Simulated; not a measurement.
# Electron–phonon scattering in AlNi (Pm-3m), part 2 of 3

Question: is the lattice of AlNi (Pm-3m) stable, and if so, what are its coupling constant and resistivity?

DFT PBE, scalar-relativistic, plane waves, PAW; PAW set soft_1.

So far. Step 2 (Relaxing cell and atoms): The largest force is now zero by symmetry and the largest stress component 0.015 GPa, small enough for phonons. The relaxed cell has a = 2.892 Å (conventional setting).

### 3. Electron–phonon run: q 2×2×2, k 8×8×8, scattering 12×12×12

Phonons, couplings and the Boltzmann equation in one run.

Input file input.yaml:

```yaml
crystal:
  lattice:
    - [2.8919003505, 0.0, 0.0]
    - [0.0, 2.8919003505, 0.0]
    - [0.0, 0.0, 2.8919003505]
  atoms:
    - { symbol: Al, position: [0.0, 0.0, 0.0] }
    - { symbol: Ni, position: [0.5, 0.5, 0.5] }
kpoints:
  mp_grid: { grid: [8, 8, 8] }
hamiltonian:
  xc: pbe
  pseudopotentials: { kind: paw, paw: { folder: soft_1 } }
scf:
  occupations: { method: methfessel_paxton, width: 0.2 }
output:
  eigenvalues: true
phonons:
  method: dfpt
  qmesh: [2, 2, 2]
  temperatures: { t_max: 1000, t_step: 50 }
  qpath:
    path:
      - [[0.0, 0.0, 0.0], [0.0, 0.5, 0.0], [0.5, 0.5, 0.0], [0.0, 0.0, 0.0], [0.5, 0.5, 0.5], [0.0, 0.5, 0.0]]
      - [[0.5, 0.5, 0.5], [0.5, 0.5, 0.0]]
    npoints: 6
  electrical_resistivity:
    mesh: [12, 12, 12]
    temperatures: [20.0, 50.0, 80.0, 100.0, 150.0, 200.0, 273.0, 300.0, 400.0, 500.0, 600.0, 800.0]
  superconductivity: { mesh: [12, 12, 12] }
```

On the command line:

```sh
dft run input.yaml --threads 16 --pin off --max-ram 92160MiB --backend cuda --events-out ev --progress --plain --runs-dir out --max-vram 78GiB
```

Numbers of over 12 decimals in the logs are rounded to 6 here.

Log:

```text
[...]
Crystal: 2 atoms, lattice volume = 24.185 Å³
Basis set: ecut = 420 eV, 461 PW (Γ), exchange–correlation on 40×40×40 points (8 copies of the dense FFT grid, shifted against one another)
Bands: 15, of which v1, the nominal top of the filled ones, is band 11 counted from 1 (10 counted from 0)
Symmetry: 48 space group operations
k-points: 35 of 512
[...]
SCF iter   1: F=—  HF=-6378.952557 eV  |F-HF|=—  |Δ(HF+E_count)|=         —  Δρ=9.84e-2  dr2=2.11e0  ethr=3.10e-3  ⟨swp⟩=4.1  Hψ=2354  notcnv=0
[...]
SCF iter   2: F=—  HF=-6378.758593 eV  |F-HF|=—  |Δ(HF+E_count)|=   1.94e-1  S|Δr|=    0.00e0  Δρ=6.40e-2  dr2=1.03e0  ethr=3.10e-3  ⟨swp⟩=2.0  Hψ=957  notcnv=0
[...]
SCF iter   9: F=-6378.533195 eV  HF=-6378.533195 eV  |F-HF|=0.00e0  |Δ(HF+E_count)|=  5.46e-12  S|Δr|=    0.00e0  Δρ=3.32e-8  dr2=1.91e-13  ethr=1.00e-12  ⟨swp⟩=4.6  Hψ=1889  notcnv=0
SCF 1 converged in 9 iterations: F = -6378.533195 eV  dr2 = 1.91e-13
[...]
phonons: the bands overlap, so this run is a metal and interpolates without the dipole-dipole term. If the crystal is really an insulator or semiconductor, its LO-TO splitting is missing
[...]
NSCF: frozen V_eff on 35 k-points, pencils in batches of 32, up to order 60
[...]
NSCF: frozen V_eff on 35 k-points
[...]
DFPT response loops at q = (0, 0, 0) (fractional): preconditioner auto → Kerker (q_TF=auto, 2.665 Å⁻¹) (partly filled bands, converged f_vac=0.000); β = 1.00, the filter's whole step (`scf.mixing.beta` (0.50) is not read by the response loops under this deck's `scf.mixing.preconditioner`; to damp them name `kerker` or `kerker_dos`, under which they read `scf.mixing.beta`, and type it under 1.00, their step now; both keys bind the ground state too); Anderson in place of MSR1; while a model of the screening serves, it and β = 1 on shorter waves in the place of filter and β
[...]
SCF iter   1: F=—  HF=-6378.952557 eV  |F-HF|=—  |Δ(HF+E_count)|=         —  Δρ=9.84e-2  dr2=2.11e0  ethr=3.10e-3  ⟨swp⟩=4.1  Hψ=2354  notcnv=0
[...]
SCF iter   3: F=—  HF=-6378.556566 eV  |F-HF|=—  |Δ(HF+E_count)|=   2.02e-1  S|Δr|=    0.00e0  Δρ=2.85e-2  dr2=1.54e-1  ethr=3.10e-3  ⟨swp⟩=2.0  Hψ=704  notcnv=0
[...]
SCF 2 converged in 9 iterations: F = -6378.533195 eV  dr2 = 1.89e-13
[...]
SCF converged after 9 iterations
[...]
mean free path at 80 K (of a tensor a third of its trace): 199 nm by what each carries, 118 by the Fermi surface alone
  Hall coefficient in a weak field at 80 K (a third of the trace): -8.856e-12 m³/C (how far it moves between the two finest meshes is not known); by each state's relaxation time: -1.816e-11 m³/C; by a constant relaxation time: 4.055e-11 m³/C
[...]
the resistivity times a path that all electrons share, by the Fermi surface of the deck's mesh alone (a third of the trace): 7.777e-16 Ω·m²
  not converged in the mesh (λ; λ_tr; the resistivity at 20 K by 6.37 %; the resistivity at 50 K by 24.57 %; the resistivity at 80 K by 21.83 %; the resistivity at 100 K by 21.79 %; the resistivity at 150 K by 23.09 %; the resistivity at 200 K by 23.98 %; the resistivity at 273 K by 24.50 %; the resistivity at 300 K by 24.58 %; the resistivity at 400 K by 24.61 %; the resistivity at 500 K by 24.46 %; the resistivity  [...]
  vibrations of 8 cells: unjudged by the run; compare a larger repeat
  the changes of the potential over all sites missed a rigid shift's by 0.00 % (the site terms' by 0.06 %)
  between the force constants' wavevectors the phonons are obtained by Fourier interpolation alone: along a vector of fewer than three repeats the shortest translation of the supercell is 5.784 Å, and under 7.500 Å the phonon self-energy is left out by default: enlarge phonons.supercell (under dfpt, phonons.qmesh)
--- Superconductivity: potentials and phonons of a 2×2×2 supercell ---
           mesh         λ    ħω_log (meV)  μ* declared at (meV)
       12×12×12    0.2462          21.292               24.377
          6×6×6    0.2878          21.251               24.247
          3×3×3    0.3719          20.458               22.719
  λ by the species' shares of the modes' patterns: Al 0.0653, Ni 0.1809
  with the Fermi level up to 43.6 meV (the hardest mode) off, states and modes as they are: density of states 0.4111 to 0.4280 /eV of one spin and cell, λ 0.2443 to 0.2464
  transition temperature on the deck's mesh (K), isotropic and anisotropic, restricted to the Fermi surface (FSR) and over the full bandwidth (FBW), and the last with the density of states resolved in a narrower window:
        μ*   McMillan   Allen–Dynes      iso. FSR      iso. FBW    aniso. FSR    aniso. FBW  narrow window
      0.08      0.046         0.046    none_found    none_found         0.108         0.108          0.108
      0.10      0.010         0.010    none_found    none_found    none_found    none_found     none_found
      0.12      0.001         0.001    none_found    none_found    none_found    none_found     none_found
      0.13      0.000         0.000    none_found    none_found    none_found    none_found     none_found
      0.14      0.000         0.000    none_found    none_found    none_found    none_found     none_found
      0.16      0.000         0.000    none_found    none_found    none_found    none_found     none_found
      0.20      0.000         0.000    none_found    none_found    none_found    none_found     none_found
  none_found: no transition down to 0.1 K
  isotope coefficients −∂ln Tc/∂ln M under μ* = 0.13, the force constants as they are, of the isotropic transitions restricted to the Fermi surface and over the full bandwidth: Al - and -, Ni - and -
  not converged in the mesh (λ): between neighbouring meshes, the two finest first, λ moves by 16.89 % and 29.20 % and the anisotropic transition temperature over the full bandwidth at μ* = 0.13 by nothing (neither mesh has one) and (not known); converged means that the two finest part by at most 2.00 % and 5.00 %
  vibrations of 8 cells: unjudged by the run; compare a larger repeat
[...]
```

The job ended after 8.5 s (1 × NVIDIA GB200 with 16 threads of Arm Neoverse V2, shared host; peak memory 1.2 GiB).

The column dr2 measures how far the density is from self-consistency, as an energy; F and HF (Harris–Foulkes) agree once it is small.

Numbers from this step:

| Item | Value |
| --- | --- |
| zero-point energy | 0.08450 eV/cell |
| share of imaginary modes in the plain interpolation between solved wavevectors | 0 |
| highest frequency, solved or plainly interpolated | 351.4 cm⁻¹ |
| Debye temperature (second moment) | 450 K |
| resistivity at 300 K | 6.409 μΩ cm |
| coupling constant λ | 0.2462 |
| density of states at the Fermi level | 0.4214 states/eV a spin and cell |
| log mean phonon energy ħω_log | 21.29 meV |
| transport coupling constant λ_tr | 0.3027, 0.3027, 0.3027 (xx, yy, zz) |
| Drude plasma energy | 6.775, 6.775, 6.775 eV (xx, yy, zz) |
| resistivity times mean free path | 7.777, 7.777, 7.777 × 10⁻¹⁶ Ω m² (xx, yy, zz) |
| second-moment phonon energy ħω₂ | 24.38 meV |
| coupling λ by branch | 0.0778, 0.0595, 0.058, 0.0112, 0.0152, 0.0245 (branches by rank of frequency) |

Resistivity, by row:

```
T (K)  ρ_xx (μΩ cm)     ρ_yy     ρ_zz  ρ by Ziman's lowest order, mean  ρ by relaxation times, mean  within 2 % of the coarser mesh
   20       8.19e-4  8.19e-4  8.19e-4                         0.002375                     0.001253                              no
   50        0.1298   0.1298   0.1298                           0.2999                       0.1329                              no
   80        0.6584   0.6584   0.6584                             1.05                       0.5865                              no
  100         1.154    1.154    1.154                            1.633                       0.9939                              no
  150          2.51     2.51     2.51                            3.132                         2.13                              no
  200         3.854    3.854    3.854                            4.607                        3.279                              no
  273         5.733    5.733    5.733                            6.696                        4.895                              no
  300         6.409    6.409    6.409                            7.454                        5.477                              no
  400         8.859    8.859    8.859                            10.22                        7.588                              no
  500         11.26    11.26    11.26                            12.96                        9.656                              no
  600         13.64    13.64    13.64                            15.68                        11.71                              no
  800         18.38    18.38    18.38                             21.1                        15.78                              no
```

By its own test the run is not converged in the mesh. λ = 0.246 and 6.41 μΩ cm at 300 K. The run's own test puts 25 % between its two finest meshes on the component of the resistivity at 300 K that moves most, so it is not converged. By the run's own test λ moves by 17 % between its two finest scattering meshes.

### 4. Electron–phonon run: q 3×3×3, k 9×9×9, scattering 16×16×16

The next rung changes the q mesh, which sets the reach of the force constants and couplings; the k mesh of the density and its response; the scattering mesh, which samples the Fermi surface; the phonon self-energy between the q points, now taken in.

input.yaml, the sections that differ from step 3:

```yaml
kpoints:
  mp_grid: { grid: [9, 9, 9] }
phonons:
  method: dfpt
  qmesh: [3, 3, 3]
  temperatures: { t_max: 1000, t_step: 50 }
  qpath:
    path:
      - [[0.0, 0.0, 0.0], [0.0, 0.5, 0.0], [0.5, 0.5, 0.0], [0.0, 0.0, 0.0], [0.5, 0.5, 0.5], [0.0, 0.5, 0.0]]
      - [[0.5, 0.5, 0.5], [0.5, 0.5, 0.0]]
    npoints: 6
  electrical_resistivity:
    mesh: [16, 16, 16]
    temperatures: [20.0, 50.0, 80.0, 100.0, 150.0, 200.0, 273.0, 300.0, 400.0, 500.0, 600.0, 800.0]
  superconductivity: { mesh: [16, 16, 16] }
# crystal, hamiltonian, scf, output: as in step 3
```

Log:

```text
[...]
Crystal: 2 atoms, lattice volume = 24.185 Å³
Basis set: ecut = 420 eV, 461 PW (Γ), exchange–correlation on 40×40×40 points (8 copies of the dense FFT grid, shifted against one another)
Bands: 15, of which v1, the nominal top of the filled ones, is band 11 counted from 1 (10 counted from 0)
Symmetry: 48 space group operations
k-points: 35 of 729
[...]
none_found: no transition down to 0.1 K
[...]
gaps at the Fermi level over the full bandwidth under μ* = 0.1, 0.033 K: 0.001 to 0.027 meV
  converged in the mesh: between neighbouring meshes, the two finest first, λ moves by 0.32 % and 25.61 % and the anisotropic transition temperature over the full bandwidth at μ* = 0.13 by nothing (neither mesh has one) and nothing (neither mesh has one); converged means that the two finest part by at most 2.00 % and 5.00 %
  vibrations of 27 cells: unjudged by the run; compare a larger repeat
[...]
[key lines of the parts left out:]
SCF converged after 9 iterations
```

Elapsed: 14 s, on 1 × NVIDIA GB200 with 16 threads; peak memory 2 GiB.

Numbers from this step:

```
zero-point energy                                 : 0.08274 eV/cell
highest frequency, solved or plainly interpolated : 367.8 cm⁻¹
Debye temperature (second moment)                 : 445 K
resistivity at 300 K                              : 6.893 μΩ cm
coupling constant λ                               : 0.2775
density of states at the Fermi level              : 0.4158 states/eV a spin and cell
log mean phonon energy ħω_log                     : 18.75 meV
transport coupling constant λ_tr                  : 0.3409, 0.3409, 0.3409 (xx, yy, zz)
Drude plasma energy                               : 6.843, 6.843, 6.843 eV (xx, yy, zz)
resistivity times mean free path                  : 7.727, 7.727, 7.727 × 10⁻¹⁶ Ω m² (xx, yy, zz)
second-moment phonon energy ħω₂                   : 22.93 meV
coupling λ by branch                              : 0.11, 0.0637, 0.0506, 0.00975, 0.0141, 0.0294 (branches by rank of frequency)
```

The Eliashberg function α²F has structure finer than the step of the table below, so its rows give means over 1 meV, whole bins alone (the curve runs from 0.174 to 44.3 meV). Peaks (meV: height): α²F 17.5: 0.321, 18.2: 0.291, 21.4: 0.181, 42.2: 0.157; α²F tr 17.5: 0.387, 18.2: 0.363, 21.4: 0.273, 42.6: 0.152.

The Eliashberg function α²F by phonon energy; means over each step:

```
phonon energy (meV)      α²F   α²F tr
                  2   1.2e-5        0
                  3   4.0e-4   7.2e-5
                  4   7.7e-4   1.3e-4
                  5  0.00142   4.0e-4
                  6  0.00226   9.1e-4
                  7  0.00277  0.00170
                  8  0.00565  0.00534
                  9   0.0152   0.0181
                 10   0.0334   0.0452
                 11   0.0569   0.0833
                 12   0.0724    0.110
                 13   0.0758    0.116
                 14   0.0893    0.132
                 15    0.142    0.192
                 16    0.196    0.254
                 17    0.253    0.314
                 18    0.275    0.336
                 19    0.227    0.267
                 20    0.135    0.154
                 21    0.147    0.216
                 22   0.0815    0.126
                 23  0.00875   0.0124
                 24  0.00103   9.1e-4
                 25   3.4e-5   1.7e-5
                 26        0        0
                 27        0        0
                 28        0        0
                 29        0        0
                 30        0        0
                 31   9.9e-4  0.00140
                 32   0.0140   0.0185
                 33   0.0247   0.0287
                 34   0.0317   0.0317
                 35   0.0470   0.0396
                 36   0.0584   0.0447
                 37   0.0646   0.0534
                 38   0.0745   0.0638
                 39   0.0932   0.0837
                 40    0.112    0.101
                 41    0.143    0.122
                 42    0.152    0.141
                 43    0.133    0.121
```

By its own test the run is not converged in the mesh. λ = 0.278 and 6.89 μΩ cm at 300 K, against 0.246 and 6.41 in the run with q 2×2×2, k 8×8×8, scattering 12×12×12 (+12.7 % and +7.6 %). The run's own test puts 25 % between its two finest meshes on the component of the resistivity at 300 K that moves most, more than that change.

### 5. Resistivity: q 4×4×4, k 12×12×12, scattering 20×20×20

The next rung changes the q mesh, which sets the reach of the force constants and couplings; the k mesh of the density and its response; the scattering mesh, which samples the Fermi surface.

input.yaml, the sections that differ from step 4:

```yaml
kpoints:
  mp_grid: { grid: [12, 12, 12] }
phonons:
  method: dfpt
  qmesh: [4, 4, 4]
  temperatures: { t_max: 1000, t_step: 50 }
  qpath:
    path:
      - [[0.0, 0.0, 0.0], [0.0, 0.5, 0.0], [0.5, 0.5, 0.0], [0.0, 0.0, 0.0], [0.5, 0.5, 0.5], [0.0, 0.5, 0.0]]
      - [[0.5, 0.5, 0.5], [0.5, 0.5, 0.0]]
    npoints: 6
  electrical_resistivity:
    mesh: [20, 20, 20]
    temperatures: [20.0, 50.0, 80.0, 100.0, 150.0, 200.0, 273.0, 300.0, 400.0, 500.0, 600.0, 800.0]
  superconductivity: { mesh: [20, 20, 20] }
# crystal, hamiltonian, scf, output: as in step 4
```

Log:

```text
[...]
Crystal: 2 atoms, lattice volume = 24.185 Å³
Basis set: ecut = 420 eV, 461 PW (Γ), exchange–correlation on 40×40×40 points (8 copies of the dense FFT grid, shifted against one another)
Bands: 15, of which v1, the nominal top of the filled ones, is band 11 counted from 1 (10 counted from 0)
Symmetry: 48 space group operations
k-points: 84 of 1728
[...]
0.13      0.003         0.003    none_found    none_found    none_found    none_found     none_found
      0.14      0.001         0.001    none_found    none_found    none_found    none_found     none_found
      0.16      0.000         0.000    none_found    none_found    none_found    none_found     none_found
      0.20      0.000         0.000    none_found    none_found    none_found    none_found     none_found
  none_found: no transition down to 0.1 K
[...]
vibrations of 64 cells: unjudged by the run; compare a larger repeat
[...]
[key lines of the parts left out:]
SCF converged after 9 iterations
```

The job ended after 26 s (1 × NVIDIA GB200 with 16 threads; peak memory 3.4 GiB; 3.3 min of CPU time).

Numbers from this step:

```
zero-point energy                                 : 0.08306 eV/cell
highest frequency, solved or plainly interpolated : 357.1 cm⁻¹
Debye temperature (second moment)                 : 446 K
resistivity at 300 K                              : 6.5 μΩ cm
coupling constant λ                               : 0.2719
density of states at the Fermi level              : 0.4152 states/eV a spin and cell
log mean phonon energy ħω_log                     : 18.89 meV
transport coupling constant λ_tr                  : 0.3275, 0.3275, 0.3275 (xx, yy, zz)
Drude plasma energy                               : 6.88, 6.88, 6.88 eV (xx, yy, zz)
resistivity times mean free path                  : 7.663, 7.663, 7.663 × 10⁻¹⁶ Ω m² (xx, yy, zz)
second-moment phonon energy ħω₂                   : 22.92 meV
coupling λ by branch                              : 0.11, 0.0618, 0.0491, 0.0094, 0.0133, 0.0285 (branches by rank of frequency)
```

By its own test the run is not converged in the mesh. λ = 0.272 and 6.5 μΩ cm at 300 K, against 0.278 and 6.89 in the run with q 3×3×3, k 9×9×9, scattering 16×16×16 (-2.0 % and -5.7 %). The run's own test puts 12 % between its two finest meshes on the component of the resistivity at 300 K that moves most, more than that change.

(Continued in part 3 of 3.)

[Logs are printed without paths, hosts, clocks, repeated set-up lines and the standing remarks that a program may print on its own settings, such as how far it seeks lower states.]

[Hosts, paths, dates, database ids (printed as entryN), source tags and the programs' standing remarks are cut or masked in the printed files.]
